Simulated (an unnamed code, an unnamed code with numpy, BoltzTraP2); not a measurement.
## NaLaTe2 (invented, CuAu-ordered zincblende type): deformation potentials from strained cells

Aim: how do the band edges of NaLaTe2 (invented, CuAu-ordered zincblende type) move and split under small strains? The cell was relaxed beforehand at this level; its volume lies 16.9 % under that of the starting entry.

Calculated with the unnamed code; DFT PBEsol, scalar-relativistic, plane waves, PAW.

Report form: the programs' logs are mostly left out.

**1. The structure**

The structure is tetragonal, space group P-4m2 (No. 115). The conventional cell has a = 5.008 Å, b = 5.008 Å, c = 7.169 Å, α = 90.00°, β = 90.00°, γ = 90.00°. Na has 4 Te at 3.10 Å nearest. La has 4 Te at 3.06 Å nearest. Te has 2 La at 3.06 Å and 2 Na at 3.10 Å nearest. Farther neighbours and most contacts between anions are not listed.

Structure file:

```cif
data_structure
_symmetry_space_group_name_H-M 'P-4m2'
_symmetry_Int_Tables_number 115
_cell_length_a 5.0085
_cell_length_b 5.0085
_cell_length_c 7.1686
_cell_angle_alpha 90.000
_cell_angle_beta 90.000
_cell_angle_gamma 90.000
_cell_volume 179.82
loop_
_atom_site_label
_atom_site_type_symbol
_atom_site_symmetry_multiplicity
_atom_site_Wyckoff_symbol
_atom_site_fract_x
_atom_site_fract_y
_atom_site_fract_z
_atom_site_occupancy
Na1 Na 1 a 0.00000 0.00000 0.00000 1
La1 La 1 c 0.50000 0.50000 0.50000 1
Te1 Te 2 g 0.00000 0.50000 0.25402 1
```

**2. Tight relaxation**

The runs that follow take small differences, which need a base closer to rest than an ordinary relaxation gives.

The input, input.yaml:

```yaml
crystal:
  lattice:
    - [5.00846144, 0.0, 0.0]
    - [0.0, 5.00846144, 0.0]
    - [0.0, 0.0, 7.1685807815]
  atoms:
    - { symbol: Na, position: [0.0, 0.0, 0.0] }
    - { symbol: La, position: [0.5, 0.5, 0.5] }
    - { symbol: Te, position: [0.0, 0.5, 0.2540236538] }
    - { symbol: Te, position: [0.5, 0.0, 0.7459763462] }
kpoints:
  mp_grid: { grid: [6, 6, 4] }
hamiltonian:
  xc: pbesol
scf:
  occupations: { method: fixed }
output:
  forces: true
  stress: true
  eigenvalues: true
relax:
  adjacent_minimum: "off"
  f_tol: 0.001
  max_steps: 60
  cell: { stress_tol: 0.01 }
```

Started as:

```sh
dft run input.yaml --threads 2 --pin off --max-ram 5120MiB --backend cpu --events-out ev --progress --plain --runs-dir out
```

The job ended after 6 s (2 threads of AMD EPYC 9R45, shared host; peak memory 0.56 GiB).

Little changed from the start: no atom moved by 0.005 Å and no cell edge by 0.1 %.

This step gave:

```
free energy                         : -21444.3341 eV
pressure                            : -0.001718 GPa
energy per atom                     : -5361.0835 eV
volume per atom                     : 44.96 Å³
VBM k                               : 0, 0, -0.5
CBM k                               : 0, 0, 0
gap on the ground-state mesh        : 2.130 eV
direct gap on the ground-state mesh : 2.289 eV
```

**3. Curvature at the band edges**

Central differences along 13 directions give the curvature at each extremum. Two step lengths are used, which the caption names.

input.yaml, the sections that differ from step 2:

```yaml
scf:
  occupations: { method: gaussian, width: 0.01 }
  n_extra_bands: 10
output:
  eigenvalues: true
  eigenstates:
    kpoints:
      - [0.0, 0.0, 0.0]
      - [0.006376971, 0.0, 0.0]
      - [0.0, 0.006376971, 0.0]
      - [0.0, 0.0, 0.009127321]
      - [0.0045092, 0.0045092, 0.0]
      - [0.0045092, -0.0045092, 0.0]
      - [0.0045092, 0.0, 0.00645399]
      - [0.0045092, 0.0, -0.00645399]
      [... 204 more points cut here ...]
checkpoint:
  read: start.run
  write: ck
  compress: false
  write_wavefunctions: false
  write_every: 100000
# crystal, kpoints, hamiltonian: as in step 2
# relax: removed
```

Elapsed: 16 s, on 2 threads; peak memory 0.93 GiB.

Numbers from this step:

```yaml
free_energy: -21444.3342 eV
gap: 2.130 eV
least_direct_gap_at_the_extrema: 2.289 eV
```

Principal masses from central differences at 0.008 and 0.03 1/Å; none where several bands meet, where no mass tensor could be fitted or where the gap at the point is too small for a parabola. Band extrema:

| band | point | k1 | k2 | k3 | valleys in the zone | degeneracy | E - E_VBM (eV) | direct gap there (eV) | m1 (m_e) | m2 (m_e) | m3 (m_e) | DOS mass of one valley (m_e) | conductivity mass (m_e) | non-parabolicity (1/eV) |
| --- | --- | --- | --- | --- | --- | --- | --- | --- | --- | --- | --- | --- | --- | --- |
| conduction | Γ | 0 | 0 | 0 | 1 | 1 | 2.13 | 2.289 | 0.635 | 0.635 | 0.887 | 0.71 | 0.701 | - |
| conduction | Γ-M 0.77 | 0.384 | 0.384 | 0 | 4 | 1 | 2.307 | 2.624 | 0.922 | 1.55 | 1.88 | 1.39 | 1.32 | - |
| valence | Z | 0 | 0 | -0.5 | 1 | 2 | 0 | 2.4 | - | - | - | - | - | - |
| valence | Γ-M 0.68 | 0.3396 | 0.3396 | 0 | 4 | 1 | -0.3077 | 2.63 | 1.98 | 2.64 | 3.08 | 2.52 | 2.48 | - |

The refined gap is 2.130 eV, within a few meV of the value on the ground-state mesh. Spin–orbit coupling is left out, and with these heavy atoms it can move the edges and change the masses.

**4. Strained cell: uniform, +0.5 %**

Uniform scaling of the cell gives the volume potentials and the stiffness against it.

The cell differs from the one that the last finished run ended in (a 5.008 → 5.034 Å, b 5.008 → 5.034 Å, c 7.169 → 7.204 Å).

The input, input.yaml:

```yaml
crystal:
  lattice:
    - [5.0335037472, 0.0, 0.0]
    - [0.0, 5.0335037472, 0.0]
    - [0.0, 0.0, 7.2044236854]
  atoms:
    - { symbol: Na, position: [0.0, 0.0, 0.0] }
    - { symbol: La, position: [0.5, 0.5, 0.5] }
    - { symbol: Te, position: [0.0, 0.5, 0.2540236538] }
    - { symbol: Te, position: [0.5, 0.0, 0.7459763462] }
kpoints:
  mp_grid: { grid: [4, 4, 4] }
hamiltonian:
  xc: pbesol
scf:
  occupations: { method: gaussian, width: 0.01 }
  n_extra_bands: 8
output:
  forces: true
  stress: true
  eigenvalues: true
  eigenstates:
    kpoints:
      - [0.0, 0.0, 0.0]
      - [-0.384017601, -0.384017601, 0.0]
      - [-0.384017601, 0.384017601, 0.0]
      - [0.0, 0.0, 0.5]
  write_potential: true
  volumetric_format: npy
relax:
  adjacent_minimum: "off"
  f_tol: 0.002
  max_steps: 30
```

Run time: 7 s. Hardware: 2 threads; peak memory 0.54 GiB; 14 s of CPU time.

The steps of the relaxation:

| step | energy less that of the first step (eV) | largest force component (eV/Å) |
| --- | --- | --- |
| 1 | 0.0000 | 0.0679 |
| 2 | -0.0007 | 0.0365 |
| 3 | -0.0010 | 0.0001 |
| 4 | -0.0010 | 0.0001 |

The run keeps the 8 symmetry operations that it works with, so distortions that break them were not tested.

The atoms that moved most (Å):

| atom | dx | dy | dz | length |
| --- | --- | --- | --- | --- |
| Te3 | 0.000 | 0.000 | 0.014 | 0.014 |
| Te4 | 0.000 | 0.000 | -0.014 | 0.014 |

Final coordinates:

```
Na La Te
1.0
     5.03350    0.00000    0.00000
     0.00000    5.03350    0.00000
     0.00000    0.00000    7.20442
Na La Te
1 1 2
Cartesian
  0.0000 0.0000 0.0000
  2.5168 2.5168 3.6022
  0.0000 2.5168 1.8444
  2.5168 0.0000 5.3600
```

A gap read on the k-mesh alone can miss the band edges.

From the run's Fermi level; bands 1 to 26 are filled. Levels at the listed points:

| k1 | k2 | k3 | band 24 (eV) | band 25 (eV) | band 26 (eV) | band 27 (eV) | band 28 (eV) | band 29 (eV) |
| --- | --- | --- | --- | --- | --- | --- | --- | --- |
| 0 | 0 | 0 | -1.876 | -1.212 | -1.212 | 1.063 | 1.455 | 1.522 |
| -0.384 | -0.384 | 0 | -1.635 | -1.567 | -1.38 | 1.247 | 1.354 | 1.508 |
| -0.384 | 0.384 | 0 | -1.635 | -1.567 | -1.38 | 1.247 | 1.354 | 1.508 |
| 0 | 0 | 0.5 | -2.104 | -1.063 | -1.063 | 1.324 | 1.477 | 1.521 |

The pressure is -0.27 GPa.

**5. Strained cell: uniform, -0.5 %**

The same strain reversed: the difference of the two runs gives the linear term.

The cell differs from the one that the last finished run ended in (a 5.034 → 4.983 Å, b 5.034 → 4.983 Å, c 7.204 → 7.133 Å).

Edit input.yaml of step 4 so:

```diff
@@ -2,5 +2,5 @@
   lattice:
-    - [5.0335037472, 0.0, 0.0]
-    - [0.0, 5.0335037472, 0.0]
-    - [0.0, 0.0, 7.2044236854]
+    - [4.9834191328, 0.0, 0.0]
+    - [0.0, 4.9834191328, 0.0]
+    - [0.0, 0.0, 7.1327378776]
   atoms:
```

Elapsed: 6.7 s, on 2 threads; peak memory 0.53 GiB; 13 s of CPU time.

Relaxation path:

| step | energy less that of the first step (eV) | largest force component (eV/Å) |
| --- | --- | --- |
| 1 | 0.0000 | 0.0735 |
| 2 | -0.0006 | 0.0472 |
| 3 | -0.0011 | 0.0002 |
| 4 | -0.0011 | 0.0002 |

The run keeps the 8 symmetry operations that it works with, so distortions that break them were not tested.

The atoms that moved most (Å):

| atom | dx | dy | dz | length |
| --- | --- | --- | --- | --- |
| Te4 | 0.000 | 0.000 | 0.014 | 0.014 |
| Te3 | 0.000 | 0.000 | -0.014 | 0.014 |

Final coordinates:

```xyz
4
Lattice="4.9834 0.0000 0.0000 0.0000 4.9834 0.0000 0.0000 0.0000 7.1327" Properties=species:S:1:pos:R:3 pbc="T T T"
Na    0.0000    0.0000    0.0000
La    2.4917    2.4917    3.5664
Te    0.0000    2.4917    1.7975
Te    2.4917    0.0000    5.3353
```

From the run's Fermi level; bands 1 to 26 are filled. Levels at the listed points:

| k1 | k2 | k3 | band 24 (eV) | band 25 (eV) | band 26 (eV) | band 27 (eV) | band 28 (eV) | band 29 (eV) |
| --- | --- | --- | --- | --- | --- | --- | --- | --- |
| 0 | 0 | 0 | -1.892 | -1.237 | -1.237 | 1.066 | 1.474 | 1.563 |
| -0.384 | -0.384 | 0 | -1.659 | -1.582 | -1.384 | 1.236 | 1.351 | 1.545 |
| -0.384 | 0.384 | 0 | -1.659 | -1.582 | -1.384 | 1.236 | 1.351 | 1.545 |
| 0 | 0 | 0.5 | -2.131 | -1.066 | -1.066 | 1.345 | 1.509 | 1.562 |

The pressure is 0.29 GPa.

First to last step the energy falls by 0.001 eV; the largest move, 0.014 Å, is that of Te4 and 1 other atom alike.

**6. Strained cell: along x, +0.5 %**

A stretch along x gives the potentials and stresses for that axis.

The cell differs from the one that the last finished run ended in (a 4.983 → 5.034 Å, b 4.983 → 5.008 Å, c 7.133 → 7.169 Å).

Edit input.yaml of step 5 so:

```diff
@@ -2,5 +2,5 @@
   lattice:
-    - [4.9834191328, 0.0, 0.0]
-    - [0.0, 4.9834191328, 0.0]
-    - [0.0, 0.0, 7.1327378776]
+    - [5.0335037472, 0.0, 0.0]
+    - [0.0, 5.00846144, 0.0]
+    - [0.0, 0.0, 7.1685807815]
   atoms:
```

Run time: 9.7 s. Hardware: 2 threads; peak memory 0.56 GiB; 19 s of CPU time.

The steps of the relaxation:

| step | energy less that of the first step (eV) | largest force component (eV/Å) |
| --- | --- | --- |
| 1 | 0.0000 | 0.0539 |
| 2 | 0.0001 | 0.0760 |
| 3 | -0.0003 | 0.0100 |
| 4 | -0.0003 | 0.0008 |

Relaxation step 2 was tried and not accepted.

Forces are held to the 4 operations that the run works with; a distortion that breaks them can't arise in this run.

The relaxed structure:

```
Na La Te
1.0
     5.03350    0.00000    0.00000
     0.00000    5.00846    0.00000
     0.00000    0.00000    7.16858
Na La Te
1 1 2
Direct
  0.00000 0.00000 0.99941
  0.50000 0.50000 0.49944
  0.00000 0.50000 0.25522
  0.50000 0.00000 0.74592
```

From the run's Fermi level; bands 1 to 26 are filled. Levels at the listed points:

| k1 | k2 | k3 | band 24 (eV) | band 25 (eV) | band 26 (eV) | band 27 (eV) | band 28 (eV) | band 29 (eV) |
| --- | --- | --- | --- | --- | --- | --- | --- | --- |
| 0 | 0 | 0 | -1.883 | -1.24 | -1.215 | 1.061 | 1.457 | 1.53 |
| -0.384 | -0.384 | 0 | -1.645 | -1.579 | -1.383 | 1.237 | 1.348 | 1.514 |
| -0.384 | 0.384 | 0 | -1.645 | -1.579 | -1.383 | 1.237 | 1.348 | 1.514 |
| 0 | 0 | 0.5 | -2.112 | -1.081 | -1.061 | 1.327 | 1.483 | 1.528 |

**7. Strained cell: along x, -0.5 %**

The cell differs from the one that the last finished run ended in (a 5.034 → 4.983 Å).

Edit input.yaml of step 6 so:

```diff
@@ -2,3 +2,3 @@
   lattice:
-    - [5.0335037472, 0.0, 0.0]
+    - [4.9834191328, 0.0, 0.0]
     - [0.0, 5.00846144, 0.0]
```

Run time: 9.4 s. Hardware: 2 threads; peak memory 0.57 GiB.

Relaxation path:

| step | energy less that of the first step (eV) | largest force component (eV/Å) |
| --- | --- | --- |
| 1 | 0.0000 | 0.0563 |
| 2 | 0.0001 | 0.0821 |
| 3 | -0.0004 | 0.0126 |
| 4 | -0.0004 | 0.0011 |

Relaxation step 2 was tried and not accepted.

The run keeps the 4 symmetry operations that it works with, so distortions that break them were not tested.

Final coordinates:

```cif
data_structure
_symmetry_space_group_name_H-M 'P 1'
_symmetry_Int_Tables_number 1
_cell_length_a 4.9834
_cell_length_b 5.0085
_cell_length_c 7.1686
_cell_angle_alpha 90.000
_cell_angle_beta 90.000
_cell_angle_gamma 90.000
_cell_volume 178.92
loop_
_atom_site_label
_atom_site_type_symbol
_atom_site_fract_x
_atom_site_fract_y
_atom_site_fract_z
_atom_site_occupancy
Na1 Na 0.00000 0.00000 0.00064 1
La2 La 0.50000 0.50000 0.50053 1
Te3 Te 0.00000 0.50000 0.25276 1
Te4 Te 0.50000 0.00000 0.74607 1
```

From the run's Fermi level; bands 1 to 26 are filled. Levels at the listed points:

| k1 | k2 | k3 | band 24 (eV) | band 25 (eV) | band 26 (eV) | band 27 (eV) | band 28 (eV) | band 29 (eV) |
| --- | --- | --- | --- | --- | --- | --- | --- | --- |
| 0 | 0 | 0 | -1.895 | -1.244 | -1.218 | 1.058 | 1.463 | 1.544 |
| -0.384 | -0.384 | 0 | -1.653 | -1.587 | -1.391 | 1.236 | 1.347 | 1.528 |
| -0.384 | 0.384 | 0 | -1.653 | -1.587 | -1.391 | 1.236 | 1.347 | 1.528 |
| 0 | 0 | 0.5 | -2.118 | -1.079 | -1.058 | 1.332 | 1.493 | 1.543 |

First to last step the energy falls by 0.000 eV; the largest move, 0.009 Å, is that of Te3.

**8. Strained cell: along z, +0.5 %**

A stretch along z gives the potentials and stresses for that axis.

The cell differs from the one that the last finished run ended in (a 4.983 → 5.008 Å, c 7.169 → 7.204 Å).

Edit input.yaml of step 7 so:

```diff
@@ -2,5 +2,5 @@
   lattice:
-    - [4.9834191328, 0.0, 0.0]
+    - [5.00846144, 0.0, 0.0]
     - [0.0, 5.00846144, 0.0]
-    - [0.0, 0.0, 7.1685807815]
+    - [0.0, 0.0, 7.2044236854]
   atoms:
```

Wall time 6.5 s (2 threads); peak memory 0.54 GiB.

From the run's Fermi level; bands 1 to 26 are filled. Levels at the listed points:

| k1 | k2 | k3 | band 24 (eV) | band 25 (eV) | band 26 (eV) | band 27 (eV) | band 28 (eV) | band 29 (eV) |
| --- | --- | --- | --- | --- | --- | --- | --- | --- |
| 0 | 0 | 0 | -1.888 | -1.214 | -1.214 | 1.061 | 1.462 | 1.537 |
| -0.384 | -0.384 | 0 | -1.639 | -1.579 | -1.388 | 1.245 | 1.353 | 1.522 |
| -0.384 | 0.384 | 0 | -1.639 | -1.579 | -1.388 | 1.245 | 1.353 | 1.522 |
| 0 | 0 | 0.5 | -2.11 | -1.061 | -1.061 | 1.329 | 1.488 | 1.535 |

**9. Strained cell: along z, -0.5 %**

The opposite sign, so that central differences cancel the even orders.

The cell differs from the one that the last finished run ended in (c 7.204 → 7.133 Å).

Edit input.yaml of step 8 so:

```diff
@@ -4,3 +4,3 @@
     - [0.0, 5.00846144, 0.0]
-    - [0.0, 0.0, 7.2044236854]
+    - [0.0, 0.0, 7.1327378776]
   atoms:
```

The job ended after 6.4 s (2 threads; peak memory 0.53 GiB).

From the run's Fermi level; bands 1 to 26 are filled. Levels at the listed points:

| k1 | k2 | k3 | band 24 (eV) | band 25 (eV) | band 26 (eV) | band 27 (eV) | band 28 (eV) | band 29 (eV) |
| --- | --- | --- | --- | --- | --- | --- | --- | --- |
| 0 | 0 | 0 | -1.88 | -1.234 | -1.234 | 1.069 | 1.468 | 1.548 |
| -0.384 | -0.384 | 0 | -1.647 | -1.578 | -1.377 | 1.238 | 1.352 | 1.53 |
| -0.384 | 0.384 | 0 | -1.647 | -1.578 | -1.377 | 1.238 | 1.352 | 1.53 |
| 0 | 0 | 0.5 | -2.125 | -1.069 | -1.069 | 1.341 | 1.498 | 1.546 |

**10. Deformation potentials**

Levels of different cells share no zero. Differences between bands need none; single edges are taken against the potential at the nuclei and a deep semicore band.

This step: DFT PBEsol, scalar-relativistic, plane waves, PAW (unnamed code with numpy post-processing).

Numbers from this step:

```yaml
modulus_for_uniform_scaling_voigt: 18.6 GPa
conduction_volume_potential: 2.272 eV, from the deepest semicore band
valence_volume_potential: 2.475 eV, from the deepest semicore band
longitudinal_constants: 24.3, 24.3, 18.2 GPa, along x, y and z of the run's Cartesian frame, ions relaxed
effective_acoustic_potentials: 2.32, 3.36 eV, electrons and holes, as the scattering model takes them: the volume part, with a shear part where a uniaxial potential or b and d were obtained; below cubic symmetry the r.m.s. over the strain directions that were run, each counted once
bulk_modulus: 17.9 GPa
volume_deformation_potential_of_the_gap: -0.203 eV, dE_gap/dlnV
pressure_coefficient_of_the_gap: 57.8 meV/GPa
```

Central differences at +-0.005; hydro per unit volume strain; mean over a degenerate set; potential at the nuclei: smooth potential under a Gaussian of 0.2 Å, mean over atoms; neither reference gives absolute potentials. Deformation, by row:

| strain | band | point | kx (Å⁻¹) | ky (Å⁻¹) | kz (Å⁻¹) | dE/d(strain), from the electrostatic potential at the nuclei (eV) | the same from the deepest semicore band (eV) | lowest branch less the mean (eV) | highest branch less the mean (eV) |
| --- | --- | --- | --- | --- | --- | --- | --- | --- | --- |
| hydro | conduction | Γ | 0 | 0 | 0 | 0.576 | 2.272 | - | - |
| hydro | conduction | Γ-M 0.77 | -0.482 | -0.482 | 0 | 1.022 | 2.718 | - | - |
| hydro | valence | Z | 0 | 0 | -0.438 | 0.779 | 2.475 | 0 | 0 |
| xx | conduction | Γ | 0 | 0 | 0 | 0.785 | 2.283 | - | - |
| xx | conduction | Γ-M 0.77 | -0.482 | -0.482 | 0 | 0.701 | 2.199 | - | - |
| xx | valence | Z | 0 | 0 | -0.438 | 0.309 | 1.807 | -2.087 | 2.087 |
| zz | conduction | Γ | 0 | 0 | 0 | 0.188 | 2.348 | - | - |
| zz | conduction | Γ-M 0.77 | -0.482 | -0.482 | 0 | 1.659 | 3.819 | - | - |
| zz | valence | Z | 0 | 0 | -0.438 | 1.707 | 3.867 | 0 | 0 |

One per cent more volume, by uniform scaling, moves the gap of 2.13 eV by -2 meV.

**11. Outcome**

| Quantity | Value |
| --- | --- |
| modulus for uniform scaling (Voigt) | 18.6 GPa |
| conduction volume potential | 2.272 eV, from the deepest semicore band |
| valence volume potential | 2.475 eV, from the deepest semicore band |
| longitudinal constants | 24.3, 24.3, 18.2 GPa, along x, y and z of the run's Cartesian frame, ions relaxed |
| effective acoustic potentials | 2.32, 3.36 eV, electrons and holes, as the scattering model takes them: the volume part, with a shear part where a uniaxial potential or b and d were obtained; below cubic symmetry the r.m.s. over the strain directions that were run, each counted once |
| bulk modulus | 17.9 GPa |
| volume deformation potential of the gap | -0.203 eV, dE_gap/dlnV |
| pressure coefficient of the gap | 57.8 meV/GPa |

In words: The gap changes by -0.20 eV per unit of uniform volume strain, and by 58 meV per GPa of hydrostatic pressure. The gap hardly moves with uniform scaling of the cell. Pressure strains the axes unevenly, so the pressure coefficient follows from the strain along each axis and is not the volume potential over the bulk modulus. Differences between bands need no reference. Shifts of a single edge depend on the reference, and neither one used here is absolute. Spin–orbit coupling is left out, which can shift and split bands of the heavier elements. The structure was built on a prototype and is not known to exist; its stability against other structures was not tested. Below cubic symmetry pressure strains the axes unequally, so the pressure coefficient is built from the potentials along the axes and differs from −a/B.

[Launcher and loader lines and one remark on files are left out of these logs.]

[Logs are printed without paths, hosts, clocks, repeated set-up lines and the standing remarks that a program may print on its own settings, such as how far it seeks lower states.]

[Hosts, paths, dates, database ids (printed as entryN), source tags and the programs' standing remarks are cut or masked in the printed files.]
